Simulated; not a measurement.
Computed results, one entry a study.

### 1T-VClI monolayer in a perpendicular field

The cell holds 3 atoms: 1 I, 1 V and 1 Cl. Cell: a = 3.835 Å, b = 3.835 Å, c = 20.931 Å, α = 90.0°, β = 90.0°, γ = 120.0°. Vacuum lies along c.

```
I V Cl
1.0
     3.83460    0.00000    0.00000
    -1.91730    3.32086    0.00000
     0.00000    0.00000   20.93080
I V Cl
1 1 1
Direct
  0.66667 0.33333 0.42999
  0.00000 0.00000 0.51090
  0.33333 0.66667 0.57001
```

```yaml
method: plane-wave DFT, PBE-D3(BJ), built-in PAW (and 1 further level or step)
program: unnamed code
settings_of_one_run: cutoff 420 eV, 12×12×1 k-mesh, smearing width 0.02585 eV, collinear spin, 1 layers, stack 1T-VClI monolayer, starting moments -0.03 2.48 0.01 μB
cost: 4 runs, 2.4 min in all on 2 threads of Intel Xeon Platinum 8559C (Emerald Rapids), shared host (the runs of this entry)
notes: The run is spin-polarised, with a total moment of 3.00 μB a cell (absolute 3.15). The program’s warnings: stability check not made and xc potential rough in thin density. Semilocal functionals give gaps that are too small, and excitons are not included. Spin-orbit coupling is left out, which matters for the bands of elements this heavy.
gap_without_field: 1.18 eV
ionisation_energy_upper_face: 4.76 eV
electron_affinity_upper_face: 3.58 eV
step_between_the_vacuum_levels: 0.571 eV
equivalent_conductor_thickness_atoms_held: 4.63 Å
```

The induced dipole equals that of a perfect conductor 4.63 Å thick, while the outer atoms lie 2.93 Å apart; an out-of-plane ε follows only once a thickness t is chosen, by 1 − 1/ε = 4.63 Å / t. The two faces differ: the vacuum level above lies 0.57 eV higher than the one below.

[Logs are printed without paths, hosts, clocks, repeated set-up lines and the standing remarks that a program may print on its own settings, such as how far it seeks lower states.]

[Hosts, paths, dates, database ids (printed as entryN), source tags and the programs' standing remarks are cut or masked in the printed files.]

[Maps of the electrostatic potential energy from the program leave out the sawtooth potential of an applied field or a dipole correction, so their vacuum need not be flat; planar profiles and work functions include it.]
